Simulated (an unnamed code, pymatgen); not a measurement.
# What cell gives these lines?

A single-phase powder gives the lines below with neutrons of λ = 2.41 Å. It contains Lu and Sc. Its calculated density is 5.00 g/cm³.

Simulated with pymatgen: kinematic powder neutron diffraction, constant wavelength, bound coherent scattering lengths of natural elements, Lorentz factor 1/(sin² θ cos θ), nuclear scattering alone; isotropic B of 0.48 Å² (Lu) and 0.67 Å² (Sc). Listed are lines of intensity 0.5 or more between 0° and 150°.

2θ in degrees (relative intensity): 29.804 (2.3), 42.654 (2.3), 52.902 (80), 61.907 (46), 70.206 (2.0), 78.091 (1.7), 93.336 (55), 100.980 (1.6), 108.828 (1.2), 117.065 (100), 125.964 (35), 136.017 (1.4), 148.411 (3.5)

**Task.** Index the lines, give the cell and say what the absences tell of the space group.

Take 1/d² = (2 sin θ/λ)² for each line. The values are whole multiples N of one number, 0.045548 Å⁻², so the metric is cubic with N = h² + k² + l².

```
 2θ (°)  1/d² (Å⁻²)   N       hkl  a = d√N (Å)
 29.804     0.04555   1       100       4.6857
 42.654     0.09109   2       110       4.6857
 52.902     0.13664   3       111       4.6856
 61.907     0.18219   4       200       4.6856
 70.206     0.22774   5       210       4.6856
 78.091     0.27329   6       211       4.6856
 93.336     0.36438   8       220       4.6856
100.980     0.40993   9  221, 300       4.6856
108.828     0.45548  10       310       4.6856
117.065     0.50102  11       311       4.6856
125.964     0.54657  12       222       4.6856
136.017     0.59212  13       320       4.6856
148.411     0.63767  14       321       4.6856
```

Cell: a = 4.6856 Å; volume 102.9 Å³.

In the true structure no condition holds for general hkl: the lattice is primitive. The space group sets no further condition on zones or rows. Absences alone leave P23, Pm-3, P432, P-43m and Pm-3m; intensities must choose among them.

The cell's mass is ρV/1.6605 = 310 u, which 1 × LuSc3 (309.83 u each) matches.

The pattern was computed from this structure, LuSc₃, Pm-3m (no. 221):

| site | atom | x | y | z |
| --- | --- | --- | --- | --- |
| 1a | Lu | 0 | 0 | 0 |
| 3c | Sc | 1/2 | 0 | 1/2 |

A made-up structure: cell and coordinates come from a PBE relaxation of a made-up starting structure.

What the underlying runs cost (LuSc3), all on 4 threads of Arm Neoverse V2, shared host:

| program | run | level | atoms | k-mesh | cutoff | wall time |
| --- | --- | --- | --- | --- | --- | --- |
| pymatgen | neutron powder pattern | – | – | – | – | 1.1 s |
| unnamed code | cell relaxation | PBE | 4 | 6×6×6 | 420 eV | 5.1 s |

[Logs are printed without paths, hosts, clocks, repeated set-up lines and the standing remarks that a program may print on its own settings, such as how far it seeks lower states.]

[A formula made up here can match a known compound.]
